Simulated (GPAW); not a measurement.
# Polarising 1T-MgI2 monolayer with a field along the normal

The dipole of the cell at several fields, atoms fixed. What does the strongest field give, and what length does the slope stand for?

**Method.** GPAW 26.7.0, plane waves (400 eV), PAW setups, PBE, 9×9 mesh, a dipole layer in the vacuum; geometry relaxed without an applied field with GPAW. The cell's area is 15.31 Å², and e/ε0 = 180.95 V Å.

Results, with one row withheld:

| field (V/Å) | dipole (e Å) |
| --- | --- |
| −0.2 | −0.0877 |
| −0.1 | −0.0438 |
| −0.05 | −0.0219 |
| 0.05 | 0.0219 |
| 0.1 | 0.0438 |
| 0.2 | 0.0877 |
| 0.3 | ? |

**Question.** What is the dipole at 0.3 V/Å?

**Working.** A line through the 6 points has the slope α = 0.438 e Å per V/Å and the intercept p₀ = 0.0000 e Å (r.m.s. residual 2.8e−05). At 0.3 V/Å it gives p = 0.0000 + 0.438 × 0.3 = 0.1315 e Å; the run gives 0.1316 e Å, so the response stays linear to 0.0 % of the induced part. Dividing by ε0 and the area: α/(ε0 A) = 0.438 × 180.95 / 15.31 = 5.18 Å, against 3.35 Å between the outer nuclei. For a gapped layer this length is t(1 − 1/ε), so it fixes ε only once a thickness t is chosen.

**Limits.** This is the electronic response alone; ions that move would add to it in polar layers. No run was spin-polarised, so magnetic states weren't tested. Spin-orbit coupling is left out, which matters for the heavier atoms here.

Measured cost of this study's runs, whether or not they are used above (GPAW, PBE, MgI2, 3 atoms, k-mesh 9×9), all on 1 thread of Arm Neoverse V2, shared host:

| run | cutoff | runs | wall time |
| --- | --- | --- | --- |
| relaxation | 600 eV | 1 | 6.5 min |
| whole script | 400 eV | 8 | 20 to 86 s each |
